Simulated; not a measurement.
# Simulated STM of Pb(331), part 2 of 4

Aim: Tersoff-Hamann images and vacuum spectra of Pb(331).

Plane-wave DFT, PBEsol, built-in PAW (the session's first sound run).

So far, work function, upper face (eV): step 2 (relaxing the slab) 3.88.

**3. Images and spectra**

This step: plane-wave DFT, PBEsol, built-in PAW; Tersoff-Hamann images.

In the Tersoff-Hamann model the current follows the density of the states between the Fermi level and the bias, at the tip's place. That density is a faint tail, so the mesh is dense, empty bands are added and converged tightly, and narrow windows give the spectrum.

Input file input.yaml:

```yaml
crystal:
  lattice:
    - [3.50017857, -1.1e-09, 0.0]
    - [-1.7500892825, 7.6284623306, 0.0]
    - [0.0, 0.0, 24.9492551786]
  atoms:
    - { symbol: Pb, position: [0.05263158, 0.10526316, 0.3406915332] }
    - { symbol: Pb, position: [0.736842105, 0.47368421, 0.386208238] }
    - { symbol: Pb, position: [0.4228816093, 0.8483944193, 0.4236472134] }
    - { symbol: Pb, position: [0.1066328675, 0.20965772, 0.4710092463] }
    - { symbol: Pb, position: [0.793379352, 0.5858190386, 0.5149592457] }
    - { symbol: Pb, position: [0.4792485415, 0.9472686645, 0.5632947081] }
    - { symbol: Pb, position: [0.166243011, 0.328092416, 0.6015640678] }
    - { symbol: Pb, position: [0.8449438161, 0.6741521683, 0.6443263981] }
kpoints:
  mp_grid: { grid: [18, 8, 1] }
hamiltonian:
  xc: pbesol
scf:
  occupations: { method: fermi_dirac, width: 0.05 }
  convergence: { dr2_threshold: 1.0e-09 }
  n_extra_bands: 18
efield:
  axis: 3
  dipole_correction: true
  ramp_position: 0.97
  ramp_width: 0.06
output:
  band_densities:
    - { e_range: [-0.3, 0] }
    - { e_range: [-1.0, 0] }
    - { e_range: [-2.0, 0] }
    - { e_range: [0, 0.3] }
    - { e_range: [0, 1.0] }
    - { e_range: [0, 2.0] }
    - { e_range: [-2.0, -1.8] }
    - { e_range: [-1.8, -1.6] }
    - { e_range: [-1.6, -1.4] }
    - { e_range: [-1.4, -1.2] }
    - { e_range: [-1.2, -1.0] }
    - { e_range: [-1.0, -0.8] }
    - { e_range: [-0.8, -0.6] }
    - { e_range: [-0.6, -0.4] }
    - { e_range: [-0.4, -0.2] }
    - { e_range: [-0.2, 0.0] }
    - { e_range: [0.0, 0.2] }
    - { e_range: [0.2, 0.4] }
    - { e_range: [0.4, 0.6] }
    - { e_range: [0.6, 0.8] }
    - { e_range: [0.8, 1.0] }
    - { e_range: [1.0, 1.2] }
    - { e_range: [1.2, 1.4] }
    - { e_range: [1.4, 1.6] }
    - { e_range: [1.6, 1.8] }
    - { e_range: [1.8, 2.0] }
  band_residual_tolerance: 0.0001
  dos: { projected: true, e_range: [-5, 4] }
  write_potential: true
  write_density: true
  volumetric_format: npy
```

Run with:

```console
$ dft run input.yaml --threads 4 --pin off --max-ram 12288MiB --backend cpu --events-out ev --progress --plain --runs-dir out
```

Numbers of over 12 decimals in the logs are rounded to 6 here.

The program printed:

```text
[...]
Crystal: 8 atoms, lattice volume = 666.170 Å³
Basis set: ecut = 420 eV, 12975 PW (Γ)
Bands: 74, of which v1, the nominal top of the filled ones, is band 56 counted from 1 (55 counted from 0)
Symmetry: 1 space group operations
[...]
k-points: 74 of 144 (time reversal used)
[...]
SCF iter   1: F=—  HF=-94038.129405 eV  |F-HF|=—  |Δ(HF+E_count)|=         —  Δρ=1.59e-3  dr2=4.26e-2  ethr=1.77e-3  p=-0.001 e·Å  D=-2.49e-4 V/Å  ΔV_dip=0.01 eV  dr2_dipole=3.86e-4  V_vac-E_F(+/−)=3.88/3.88 eV  ⟨swp⟩=7.9  Hψ=26215  notcnv=0  defer=255
[...]
SCF iter   9: F=-94038.124170 eV  HF=-94038.124170 eV  |F-HF|=4.37e-11  |Δ(HF+E_count)|=   2.56e-9  Δρ=1.28e-7  dr2=1.77e-10  ethr=1.00e-12  p=-0.002 e·Å  D=-4.52e-4 V/Å  ΔV_dip=0.01 eV  dr2_dipole=3.53e-12  V_vac-E_F(+/−)=3.89/3.87 eV  ⟨swp⟩=16.9  Hψ=29056  notcnv=0
SCF 1 converged in 9 iterations: F = -94038.124170 eV  dr2 = 1.77e-10
[...]
WARN: The output density's exchange-correlation potential varies sharply where the density is thin. Do not read a vacuum level from v_tot or v_xc, or from such a field of the output density. On a cell that repeats whose density bears no net charge and no dipole along the vacuum's axis use v_es (v_loc + v_h of the components); under efield.dipole_correction with no amplitude use v_es + v_field, which holds any externa [...]
SCF converged after 9 iterations
Free energy (F): -94038.124170 eV
[...]
Internal energy: -94038.085776 eV  (E = F + TS)
E sigma→0 (E₀):  -94038.104973 eV
Entropy (-TS):   -0.038394 eV (-4.799 meV/atom)
Fermi energy:    1.451793 eV
Dipole field:    D = -0.000453 V/Å  (p = -0.001668 e·Å, saw-weighted, corrected)
Work function:   Φ+ = 3.8857 eV   Φ− = 3.8744 eV
[...]
--- Band table (eV; the first three rows and the last of 74) ---
  k-point 0: bands = [... 52 lower, 0.7023, 1.0587, 2.1121, 2.6196, 2.6682, 3.4732, 3.8221, 4.2646, ... 14 higher]
  k-point 1: bands = [... 52 lower, 0.4747, 1.1976, 1.8070, 2.2728, 3.1690, 3.3045, 4.2274, 4.2519, ... 14 higher]
  k-point 2: bands = [... 52 lower, 0.3507, 0.9071, 1.4277, 2.4444, 3.0494, 3.4855, 3.8027, 3.9826, ... 14 higher]
  k-point 73: bands = [... 52 lower, -0.8767, -0.4839, -0.4222, -0.1631, 1.3200, 1.4756, 2.3629, 2.6521, ... 14 higher]
--- Band densities, each state counted as filled ---
  window                                       electrons  max residual (eV)  cut levels
  e_range: [-0.3, 0]                            1.430556             4.8e-6           0
  e_range: [-1, 0]                              4.652778             4.8e-6           0
  e_range: [-2, 0]                              9.555556             4.8e-6           0
  e_range: [0, 0.3]                             1.111111             4.6e-5           0
  e_range: [0, 1]                               4.305556             4.9e-5           0
  e_range: [0, 2]                              10.361111             4.9e-5           0
  e_range: [-2, -1.8]                           1.055556             3.5e-6           0
  e_range: [-1.8, -1.6]                         1.000000             3.4e-6           0
  e_range: [-1.6, -1.4]                         1.138889             3.4e-6           0
  e_range: [-1.4, -1.2]                         0.930556             3.5e-6           0
  e_range: [-1.2, -1]                           0.777778             3.5e-6           0
  e_range: [-1, -0.8]                           0.916667             2.5e-6           0
  e_range: [-0.8, -0.6]                         0.819444             2.4e-6           0
  e_range: [-0.6, -0.4]                         0.944444             2.0e-6           0
  e_range: [-0.4, -0.2]                         0.875000             1.9e-6           0
  e_range: [-0.2, 0]                            1.097222             4.8e-6           0
  e_range: [0, 0.2]                             0.805556             4.4e-5           0
  e_range: [0.2, 0.4]                           0.583333             4.8e-5           0
  e_range: [0.4, 0.6]                           1.000000             4.9e-5           0
  e_range: [0.6, 0.8]                           0.611111             3.4e-5           0
  e_range: [0.8, 1]                             1.305556             3.5e-5           0
  e_range: [1, 1.2]                             1.027778             3.4e-5           0
  e_range: [1.2, 1.4]                           1.055556             3.4e-5           0
  e_range: [1.4, 1.6]                           1.375000             3.4e-5           0
  e_range: [1.6, 1.8]                           1.555556             3.4e-5           0
  e_range: [1.8, 2]                             1.041667             3.5e-5           0
```

It took 2.9 min on 4 threads of Arm Neoverse V1, shared host; peak memory 3.8 GiB; 11 min of CPU time.

Numbers from this step:

- energy at zero smearing: -94038.1050 eV
- work function, upper face: 3.886 eV
- dipole along the normal: -0.001668 e·Å
- decay constant at -0.3 V: 1.075 Å⁻¹
- decay constant at -1 V: 1.104 Å⁻¹
- decay constant at -2 V: 1.133 Å⁻¹
- decay constant at +0.3 V: 1.078 Å⁻¹
- decay constant at +1 V: 0.9682 Å⁻¹
- decay constant at +2 V: 0.8546 Å⁻¹

Tip height over the top atom over a1 and a2. Constant current at the density 2.295e-05 e/Å^3, sample bias +0.3 V.

Ten even steps from '_' (2.48 Å) to '@' (3.92 Å):
```
++++++++++++++++++==============++++++++++++++++
************************************************
################################################
%%%%%%%%%%%%%%%%############%%%%%%%%%%%%%%%%%%%%
@@@@%%%%%%%%%%%%%%%%%%%%%%%%%%%%%%%%@@@@@@@@@@@@
@@@@@@@@@@@@@@@@%%%%%%@@@@@@@@@@@@@@@@@@@@@@@@@@
@@@@@@@@@@@@@@@@@@@@@@@@@@@@@@@@@@@@@@@@@@@@@@@@
@@@@@@@@@@@@@@@@@@@@@@@@@@@@@@@@@@@@@@@@@@@@@@@@
@@@@@@@@@@@@@@@@@@@@@@@@@@@@@@@@@@@@@@@@@@@@@@@@
@@@@@@@@@@@@@@@@@@@@@@@@@@@@@@@@@@@@@@@@@@@@@@@@
@@@@@@%%%%%%%%%%%%%%%%%%@@@@@@@@@@@@@@@@@@@@@@@@
%%%%%%%%%%%%%%%%%%%%%%%%%%%%%%%%%%%%%%%%%%%%%%%%
##########################%%%%%%%%%%%%%%%%%%%%%%
##********************##########################
**++++++++++++++++++****************************
====================++++++++++++++++++++++++++++
--------------------============================
--::::::::::::----------------------------------
::::::::::::::::::::::::::::::::::::::::::::::::
................................................
................................................
________________________________________________
________________________________________________
________________________________________________
........________________________________________
::::::::::::::::::::::..........::::::::::::::::
------------------------------------------------
```
Columns: a1 from 0 to 0.958; rows upwards: a2 from 0 to 0.963.

Tip height over the top atom over a1 and a2. Constant current at the density 5.090e-04 e/Å^3, sample bias +2 V.

Values in Å, 12 rows by 16 columns, each cell a mean:
```
3.46 3.45 3.43 3.41 3.39 3.37 3.35 3.34 3.34 3.35 3.37 3.39 3.42 3.44 3.45 3.46
3.72 3.71 3.69 3.67 3.65 3.63 3.62 3.61 3.62 3.64 3.66 3.68 3.70 3.72 3.73 3.73
3.87 3.86 3.83 3.81 3.79 3.78 3.77 3.78 3.79 3.81 3.83 3.85 3.87 3.88 3.88 3.88
3.91 3.89 3.86 3.84 3.82 3.82 3.82 3.83 3.85 3.86 3.89 3.91 3.92 3.93 3.93 3.92
3.82 3.80 3.78 3.76 3.74 3.74 3.75 3.76 3.79 3.81 3.83 3.85 3.86 3.86 3.85 3.84
3.63 3.61 3.59 3.57 3.56 3.57 3.58 3.60 3.63 3.65 3.67 3.68 3.69 3.68 3.67 3.66
3.36 3.35 3.33 3.32 3.32 3.33 3.35 3.36 3.38 3.40 3.41 3.42 3.42 3.42 3.40 3.39
3.10 3.09 3.09 3.09 3.09 3.09 3.10 3.10 3.11 3.12 3.12 3.12 3.12 3.12 3.11 3.11
2.91 2.92 2.92 2.92 2.91 2.90 2.89 2.88 2.87 2.86 2.86 2.87 2.87 2.88 2.89 2.90
2.81 2.81 2.81 2.80 2.79 2.77 2.75 2.73 2.72 2.71 2.71 2.72 2.74 2.76 2.78 2.79
2.83 2.83 2.82 2.81 2.79 2.77 2.74 2.73 2.71 2.71 2.72 2.73 2.76 2.78 2.80 2.82
3.08 3.08 3.07 3.05 3.03 3.01 2.98 2.97 2.96 2.96 2.98 3.00 3.03 3.05 3.07 3.08
```
Columns: a1 from 0 to 0.958; rows upwards: a2 from 0 to 0.963.

Tip height over the top atom over a1 and a2. Constant current at the density 4.222e-05 e/Å^3, sample bias -0.3 V.

Ten even steps from '_' (2.38 Å) to '@' (3.94 Å):
```
================================================
********++++++++++++++++++++++++++++++++********
############**********************##############
%%%%%%%%%%########################%%%%%%%%%%%%%%
%%%%%%%%%%%%%%%%%%%%%%%%%%%%%%%%%%%%%%%%%%%%%%%%
@@@@@@@@@@@@@@@@@@@@@@@@@@@@@@@@@@@@@@@@@@@@@@@@
@@@@@@@@@@@@@@@@@@@@@@@@@@@@@@@@@@@@@@@@@@@@@@@@
@@@@@@@@@@@@@@@@@@@@@@@@@@@@@@@@@@@@@@@@@@@@@@@@
@@@@@@@@@@@@@@@@@@@@@@@@@@@@@@@@@@@@@@@@@@@@@@@@
@@@@@@@@@@@@@@@@@@@@@@@@@@@@@@@@@@@@@@@@@@@@@@@@
@@@@@@@@@@@@@@@@@@@@@@@@@@@@@@@@@@@@@@@@@@@@@@@@
%%%%%%%%%%%%%%%%%%%%%%%%%%%%%%@@@@@@@@@@@@@@@@@@
%%%%%%%%%%%%%%%%%%%%%%%%%%%%%%%%%%%%%%%%%%%%%%%%
################################################
************************************************
++++++++++==++++++++++++++++++++++++++++++++++++
--------------------============================
::::::::::::::::::::::::------------------::::::
::::::::::::::::::::::::::::::::::::::::::::::::
................................................
................................................
________________________________________________
________________________________________________
________________________________________________
________________________________________________
....................______________..............
----::::::::::::::::::::::::::::::::::::::::::--
```
Columns: a1 from 0 to 0.958; rows upwards: a2 from 0 to 0.963.

Tip height over the top atom over a1 and a2. Constant current at the density 8.683e-05 e/Å^3, sample bias -1 V.

Values in Å, 12 rows by 16 columns, each cell a mean:
```
3.23 3.23 3.22 3.20 3.18 3.17 3.15 3.15 3.15 3.15 3.17 3.18 3.20 3.22 3.23 3.23
3.56 3.55 3.54 3.52 3.50 3.49 3.48 3.48 3.49 3.50 3.51 3.53 3.54 3.55 3.56 3.56
3.77 3.76 3.74 3.73 3.71 3.70 3.70 3.70 3.71 3.72 3.74 3.75 3.76 3.77 3.78 3.77
3.86 3.85 3.83 3.82 3.81 3.80 3.80 3.81 3.82 3.83 3.85 3.86 3.87 3.87 3.87 3.87
3.84 3.83 3.81 3.80 3.79 3.79 3.79 3.80 3.82 3.83 3.85 3.85 3.86 3.86 3.86 3.85
3.72 3.70 3.69 3.68 3.68 3.68 3.69 3.70 3.71 3.73 3.74 3.75 3.75 3.75 3.74 3.73
3.50 3.49 3.48 3.48 3.48 3.48 3.49 3.50 3.52 3.53 3.54 3.54 3.54 3.54 3.53 3.52
3.24 3.23 3.23 3.23 3.23 3.23 3.24 3.25 3.26 3.27 3.27 3.27 3.27 3.26 3.26 3.25
2.98 2.97 2.97 2.97 2.97 2.98 2.98 2.98 2.98 2.98 2.98 2.98 2.98 2.98 2.98 2.98
2.78 2.78 2.78 2.78 2.77 2.77 2.76 2.76 2.76 2.75 2.75 2.76 2.76 2.76 2.77 2.77
2.68 2.68 2.68 2.67 2.66 2.66 2.65 2.64 2.64 2.63 2.64 2.64 2.65 2.66 2.67 2.67
2.84 2.84 2.83 2.82 2.81 2.79 2.78 2.77 2.77 2.77 2.78 2.79 2.80 2.82 2.83 2.84
```
Columns: a1 from 0 to 0.958; rows upwards: a2 from 0 to 0.963.

Density over a1 and a2. Constant height 3.5 Å over the top atom, sample bias +1 V.

Ten even steps from '0' (0.37 × 1e-4 e/Å³) to '9' (2.96 × 1e-4 e/Å³):
```
111111111111111111111111
222222222222222222222222
443333333333333333333444
555544444444444444555555
666665555555555566666666
877776666666666677788888
888877766666777788899999
998887777777778899999999
998877777777788899999999
888777666677778889999999
777666666666677788888888
666555555555666677777776
554444444444555555555555
443333333334444444444444
332222222233333333333333
222222222222222222222222
111111111111111111111111
111111111111111111111111
000000000000000000000000
000000000000000000000000
000000000000000000000000
000000000000000000000000
000000000000000000000000
000000000000000000000000
000000000000000000000000
000000000000000000000000
111111110000000000111111
```
Columns: a1 from 0 to 0.958; rows upwards: a2 from 0 to 0.963.

Table of local density of states 4 A over the top atom by energy, zero at the Fermi level; values in e/(Å³ eV):

```
energy (eV)  mean over the cell  over Pb (atom 8)
      -1.90              4.1e-6            1.1e-5
      -1.70              4.4e-6            1.2e-5
      -1.50              8.5e-6            2.1e-5
      -1.30              6.1e-6            1.7e-5
      -1.10              1.0e-5            2.2e-5
      -0.90              1.3e-5            2.5e-5
      -0.70              2.9e-5            5.5e-5
      -0.50              2.0e-5            4.0e-5
      -0.30              2.6e-5            5.7e-5
      -0.10              5.8e-5            1.5e-4
       0.10              2.9e-5            7.3e-5
       0.30              2.9e-5            6.6e-5
       0.50              3.3e-5            6.4e-5
       0.70              3.3e-5            6.1e-5
       0.90              1.2e-4            2.4e-4
       1.10              6.3e-5            1.4e-4
       1.30              8.6e-5            1.9e-4
       1.50              2.0e-4            3.9e-4
       1.70              1.9e-4            3.6e-4
       1.90              3.1e-4            6.5e-4
```

States from -0.3 to 0 eV. Planar mean of the window's density against height over the top atom:

```
height over the top atom (Å)  planar mean of the window's density (e/Å³)
                        1.50                                     0.00215
                        1.75                                     0.00142
                        2.00                                      9.0e-4
                        2.25                                      5.6e-4
                        2.50                                      3.4e-4
                        2.75                                      2.0e-4
                        3.00                                      1.2e-4
                        3.25                                      7.2e-5
                        3.50                                      4.2e-5
                        3.75                                      2.5e-5
                        4.00                                      1.4e-5
                        4.25                                      8.4e-6
                        4.50                                      4.9e-6
                        4.75                                      2.8e-6
                        5.00                                      1.6e-6
                        5.25                                      9.4e-7
                        5.50                                      5.4e-7
                        5.75                                      3.1e-7
                        6.00                                      1.8e-7
                        6.25                                      1.0e-7
                        6.50                                      6.0e-8
                        6.75                                      3.4e-8
                        7.00                                      2.0e-8
```

Projected DOS per atom over height of the atomic layer and energy from the Fermi level. Layers: Pb Pb Pb Pb Pb Pb Pb Pb from below.

Ten even steps from '_' (0.00 states/eV) to '@' (1.10 states/eV), each cell a mean:
```
--==++====++==--
++****++++**++++
%%**##****##**%%
####**##########
****++++++**++**
@@%%++####**%%@@
##**++====++****
##**++====******
++++--------====
##==--------==##
**++========++**
**====----====++
++++========++++
****++++++******
++****####****++
++**########**++
--==++==++++==--
..::::----::::..
____........____
________________
________________
________________
```
Columns: height of the atomic layer (Å) from 8.5 to 16.1 (not evenly spaced); rows upwards: energy from the Fermi level (eV) from -4.97 to 3.92.

Band density in the cb plane at fractional x = 0.793, with atoms of Pb within 0.2 Å of it.

Values in units of 1e-2 Å⁻³, 11 rows by 16 columns, each cell a mean:
```
0.0 0.1 0.4 0.6 0.8 0.6 0.3 0.3 0.5 0.5 0.3 0.1 0.1 0.0 0.0 0.0
0.0 0.0 0.1 0.2 0.4 0.4 0.4 0.3 0.3 0.6 0.8 0.5 0.3 0.1 0.0 0.0
0.0 0.0 0.0 0.1 0.2 0.3 0.3 0.5 0.5 0.9 1.1 0.7 0.9 0.2 0.0 0.0
0.0 0.0 0.1 0.3 0.5 0.4 0.4 0.7 0.6 0.9 1.1 1.4 1.2 0.2 0.0 0.0
0.0 0.0 0.1 0.7 0.6 0.7 0.5 0.7 0.6 0.5 0.6 0.7 0.9 0.2 0.0 0.0
0.0 0.0 0.2 0.7 1.0 0.9 0.6 0.4 0.5 0.4 0.5 0.6 0.3 0.1 0.0 0.0
0.0 0.0 0.1 0.5 0.4 1.0 0.7 0.3 0.5 0.4 0.4 0.4 0.1 0.0 0.0 0.0
0.0 0.1 0.2 0.5 0.5 0.7 0.7 0.3 0.4 0.5 0.5 0.4 0.1 0.0 0.0 0.0
0.0 0.1 0.6 0.8 0.6 0.4 0.6 0.5 0.3 0.4 0.5 0.3 0.1 0.0 0.0 0.0
0.0 0.2 1.0 1.0 0.9 0.5 0.6 0.5 0.3 0.5 0.4 0.2 0.0 0.0 0.0 0.0
0.0 0.2 0.9 0.9 1.1 0.6 0.4 0.3 0.5 0.6 0.3 0.1 0.0 0.0 0.0 0.0
```
Columns run along c (16.0 Å, from fractional 0.20 to 0.84 of the cell), rows up along b (7.8 Å). Atoms in or near the plane, at fractional coordinates: Pb at (0.39, 0.47), Pb at (0.51, 0.59), Pb at (0.64, 0.67).

Band density in the cb plane at fractional x = 0.793, with atoms of Pb within 0.2 Å of it.

Ten steps, logarithmic in the rise over the least value, from '0' (0.000 Å⁻³) to '9' (0.054 Å⁻³), each cell a mean:
```
01124567888888877766667888777665433210000000
00123456778888777766667777777776554321000000
00112345667777777766566777788887765432100000
00011234556677777766666667888988876532100000
00001223455666677666677777889888887643210000
00001123455666666667888777888788788653210000
00001123456777766678888878887899788754210000
00001134567888776678877877887799898754210000
00001234678888887788867777788777898653210000
00001235688788788788877777788889987643210000
00011245788799888878777777778888876542100000
00012345678788788877777776777787765432100000
00012345677777888876666677777777654321000000
00112456677778888776666667777776654321000000
00123456777777777777666667777776543210000000
01134567788777777777766667777776543210000000
01234678888877767788776667777776532110000000
01235678888887767788776667777765432100000000
01235678877887777778776777776655432100000000
01235678877888777777767787776654322100000000
01234678888888877666667888776654432110000000
```
Columns run along c (16.0 Å, from fractional 0.20 to 0.84 of the cell), rows up along b (7.8 Å). Atoms in or near the plane, at fractional coordinates: Pb at (0.39, 0.47), Pb at (0.51, 0.59), Pb at (0.64, 0.67).

(Part 2 of 4 ends here.)

[Logs are printed without paths, hosts, clocks, repeated set-up lines and the standing remarks that a program may print on its own settings, such as how far it seeks lower states.]

[Hosts, paths, dates, database ids (printed as entryN), source tags and the programs' standing remarks are cut or masked in the printed files.]
